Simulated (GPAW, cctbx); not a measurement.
## Bonding in Na3Sc as X-rays see it

Question: by how much does bonding change the X-ray structure factors of Na3Sc, how firmly does DFT give the change, and what does a routine refinement make of it?

The start was made by putting kin elements into a known structure type; the compound need not exist, or be stable, in this form. All numbers below are calculated.

## Step 1: Relax the structure

The density hangs on the geometry, so cell and atoms are relaxed first, with the symmetry held. The cutoff is set higher than for the density because stress converges slowly with plane waves.

Settings: GPAW 26.7.0, PBE, 570 eV, 4×4×4 k-points, Fermi–Dirac width 0.1 eV, BFGS to 0.03 eV/Å.

```text
cell
1.0
     0.000000000    3.884000000    3.884000000
     3.884000000    0.000000000    3.884000000
     3.884000000    3.884000000    0.000000000
Sc Na
1 3
Direct
0.000000000 0.000000000 0.000000000
0.500000000 0.500000000 0.500000000
0.750000000 0.750000000 0.750000000
0.250000000 0.250000000 0.250000000
```

```console
$ OMP_NUM_THREADS=1 mpirun -n 4 gpaw python run.py > gpaw.log
```

```text
BFGS:    0       -6.891713        0.294045
BFGS:    1       -6.895403        0.284071
BFGS:    2       -6.949875        0.021455
cell  5.6655 5.6655 5.6655  60.00 60.00 60.00
volume 128.590 A^3, largest force 0.000 eV/A, largest stress 0.11 GPa
```

After 2 steps the volume has changed by +9.7 % and the energy by -0.058 eV; the largest stress left is 0.11 GPa. It took 16 s on 4 cores of Intel(R) Xeon(R) Platinum 8488C (Sapphire Rapids) (shared host), peak memory 0.92 GiB.

Relaxed structure: Fm-3m (no. 225), a = 8.0123 Å, b = 8.0123 Å, c = 8.0123 Å, α = 90.00°, β = 90.00°, γ = 90.00°.

```
atom  mult.    x    y    z
 Sc1      4    0    0    0
 Na1      4  1/2    0    0
 Na2      8  1/4  1/4  3/4
```

## Step 2: Density and charge transfer

X-rays see the whole electron density, so the PAW density is rebuilt with its core regions. Subtracting spherical free atoms from the same code cancels the cores and leaves the deformation density Δρ, the part due to bonding.

Settings: PBE, 450 eV, 5×5×5 k-points, Fermi–Dirac width 0.1 eV; primitive cell of 4 atoms.

```console
$ OMP_NUM_THREADS=1 mpirun -n 4 gpaw python run.py > gpaw.log
```

```text
|iter:   1|       0s |   -7.260570 | -0.12 |       |
|iter:   2|       0s |   -7.103076 | -1.61 | -1.33 |
|iter:   3|       0s |   -6.856135 | -1.19 | -1.40 |
...
|iter:   8|       2s |   -6.854551c| -5.73 | -3.92 |
|iter:   9|       3s |   -6.854530c| -6.76 | -4.53c|
|iter:  10|       3s |   -6.854536c| -7.62c| -5.11c|
```

```text
grid (56, 56, 56)  electrons 54.000  moved by bonding 0.300 e
deformation density beyond 0.5 A of the nuclei: max 0.032, min -0.018 e/A^3
atom        x       y       z   Voronoi charge  moment
Sc1    0.0000  0.0000  0.0000      0.080       0.00
Na2    0.5000  0.5000  0.5000      0.012       0.00
Na3    0.7500  0.7500  0.7500     -0.046       0.00
Na4    0.2500  0.2500  0.2500     -0.046       0.00
mean inner potential of superposed free atoms 8.554 V
total magnetic moment 0.000 muB
```

Deformation density in a plane through the shortest contact of the Sc atom at the origin, in 0.01 e/Å³ (clipped at ±99); x from -1.6 to 5.1 Å, y from 2.4 down to -2.4 Å:

```text
 -1  -1  -1   0   0   0   0   0  -1  -1  -1   0   0   0   0   0
  0   0   0   0   0   0   0   0   0   0   0   0   0   1   1   0
  1   0   0   0   0   0   0   0   0   0   0   0   0   1   1   1
  1   0  -1  -1  -1  -1   0   0   0   0   0   0   0   0   1   1
  0  -1  -1   0   0  -2  -1   0   0   0  -1  -1  -1   0   0   0
  0  -1   0   0   .   1  -1   0   0   0  -1   .  -1  -1   0   0
  0  -1   2   .   .   3  -1   0   0   0  -1   .   .  -1   0   0
  0  -1   0  -1   .   2  -1   0   0   0  -1   .  -1  -1   0   0
  0  -1  -2  -1   0  -1  -1   0   0   0  -1  -1  -1   0   0   0
  0   0  -1  -1  -1  -1   0   0   1   1   0   0   0   0   0   0
  0   0   0   0   0   0   0   1   1   1   1   0   0   0   0   0
  0   0   0   0   0   0   0   0   0   1   1   0   0  -1  -1  -1
 -1   0   0   0   0  -1  -1  -1   0   0   0   0  -1  -1  -1  -2
```

Atoms in or within 0.15 Å of the plane: Sc (0.0, 0.0), Na (3.5, 0.0) Å. Dots mark points within about 0.45 Å of a nucleus; large values next to them are atomic features.

Na gains most (-0.03 e) and Sc loses most (+0.08 e), in averages over each element's sites, which isn't the order of electronegativity: valence and coordination count too, and Voronoi cells cut space at the midplane whatever the atoms' sizes. Along the shortest contact from the Sc atom at the map's origin, Sc–Na at 3.47 Å, Δρ is 0.00 e/Å³ at the midpoint and highest, +0.03, 0.60 Å from Sc (points within 0.5 Å of a nucleus left out): little piles up between the atoms, as is usual in a metallic crystal, which this run finds. At the midpoints of other shortest contacts it is 0.00 (Na–Na, 3.47 Å) e/Å³. Point values carry grid noise of about 0.01 e/Å³. The run needed 10 iterations, 8.2 s.

## Step 3: From the density to structure factors

The Fourier components of Δρ, added to those of the free atoms, give the static X-ray structure factors; the Mott–Bethe relation turns them into the Fourier components V of the potential that fast electrons feel.

```text
static structure factors of the conventional cell: F in electrons, V (Mott-Bethe) in volts
   h  k  l      d  |F| table  |F| free   |F| DFT   change   |V| free  |V| DFT  change %
   1  1  1  4.6259    33.730    33.828    33.742   -0.086     1.177    1.193      1.4
   0  2  0  4.0062    32.398    32.437    32.206   -0.231     1.082    1.115      3.1
   0  2  2  2.8328   167.259   166.887   166.344   -0.543     3.512    3.551      1.1
   1  3  1  2.4158    26.761    26.776    26.848    0.072     0.688    0.684     -0.5
   2  2  2  2.3130    26.229    26.261    26.463    0.202     0.655    0.645     -1.5
   0  4  0  2.0031   146.512   145.951   146.119    0.168     2.505    2.499     -0.2
   1  3  3  1.8381    23.376    23.495    23.591    0.097     0.497    0.494     -0.6
   0  4  2  1.7916    23.058    23.184    23.274    0.090     0.481    0.478     -0.5
   2  4  2  1.6355   130.699   130.269   130.438    0.169     2.043    2.039     -0.2
   3  3  3  1.5420    21.243    21.396    21.418    0.022     0.394    0.394     -0.1
   1  5  1  1.5420    21.243    21.396    21.393   -0.003     0.394    0.394      0.0
   0  4  4  1.4164   118.046   117.760   117.848    0.088     1.756    1.755     -0.1
   1  5  3  1.3543    19.805    19.967    19.928   -0.039     0.327    0.328      0.2
   2  4  4  1.3354    19.662    19.824    19.783   -0.041     0.321    0.321      0.2
```

The largest X-ray change is -0.54 e on 022, 0.3 % of |F|. For electrons V goes as (Z − F)/g², so a change of F counts against Z − F, which is small at low angle and wherever the atoms' terms cancel: |V| of 020 moves by +3.1 % (1.08 to 1.11 V) against -0.7 % in |F|. The tabulated Hartree–Fock atoms differ from the free DFT atoms by up to 0.56 e, so the choice of reference atom matters too.

## Step 4: How cheap can the run be?

Cutoff and k-mesh: one is changed at a time, to find what the result needs.

```
         run  ΔF 022 (e)  ΔF 020 (e)  ΔF 222 (e)  q(Na) (e)  moved (e)   time
450 eV 5×5×5      -0.543      -0.231      +0.202     -0.027      0.300  8.2 s
250 eV 5×5×5      -0.556      -0.240      +0.188     -0.028      0.281  6.6 s
350 eV 5×5×5      -0.546      -0.234      +0.199     -0.028      0.297  6.8 s
750 eV 5×5×5      -0.541      -0.231      +0.203     -0.027      0.301   12 s
450 eV 2×2×2      -0.386      -0.020      +0.234     -0.005      0.261    6 s
450 eV 3×3×3      -0.479      -0.197      +0.262     -0.024      0.295  6.3 s
```

Within 0.01 e of the base on all three: 350 eV 5×5×5 and 750 eV 5×5×5. The largest error, 0.211 e, comes with 450 eV 2×2×2. The moved charge is off by up to 13 % among these runs. Times are from shared hosts.

## Step 5: Refining ordinary atoms against data with bonding

Routine crystallography fits spherical atoms. To see the bias, intensities are simulated from tabulated atoms plus the DFT change ΔF, so that bonding alone can misfit (4284 reflections of the full sphere, merged to the counts below, to 0.5 Å, 1 % proportional noise plus counting noise, assumed isotropic U as listed, Δρ smeared by the mean U) and refined with cctbx over different ranges.

```csv
range,data,R1,GooF,U Sc1 (true 0.0107),U Na1 (true 0.013),U Na2 (true 0.013),largest shift (Å),"Δρ max, min (e/Å³)"
all data,144,0.0031,0.97,0.0107,0.0130,0.0129,0.0000,"0.06, -0.03"
"low resolution, d > 0.84",39,0.0027,1.09,0.0107,0.0130,0.0129,0.0000,"0.03, -0.02"
"high order, d < 0.75",92,0.0031,0.85,0.0107,0.0130,0.0129,0.0000,"0.03, -0.03"
"occupancies free, d > 0.7",62,0.0028,1.03,0.0108,0.0130,0.0131,0.0000,"0.05, -0.02"
```

With all data GooF is 0.97, so at this noise the bonding hardly shows; the top residual peak lies 2.00 Å from Na and 2.00 Å from Na. No U is off by more than 3 s.u. at low resolution. Symmetry fixes every coordinate, so the shifts are zero by construction. With Sc1 held at 1 and the scale free, the other occupancies refine to Na1 1.000(0.001) and Na2 1.001(0.001), within three s.u. of full.

## Step 6: Answer

Bonding moves 0.30 e in the primitive cell of Na3Sc and changes the structure factors of the conventional cell in the table above by at most 0.54 e (022, 0.3 %), and among reflections above 2 % of the strongest by up to 0.8 % (222). The shortest bond, Sc–Na, has Δρ = 0.00 e/Å³ at its midpoint, with no localised bond charge. Within 0.01 e of the base on all three: 350 eV 5×5×5 and 750 eV 5×5×5. The largest error, 0.211 e, comes with 450 eV 2×2×2. The moved charge is off by up to 13 % among these runs. With all data GooF is 0.97, so at this noise the bonding hardly shows. Limits: static density, frozen cores, no spin–orbit coupling.

[Outputs are excerpts: Python notices, other lines and further rows are left out; steps that failed or that the build refused (PBEsol, TPSS) are not shown.]

[Logs are printed without paths, hosts, clocks, repeated set-up lines and the standing remarks that a program may print on its own settings, such as how far it seeks lower states.]
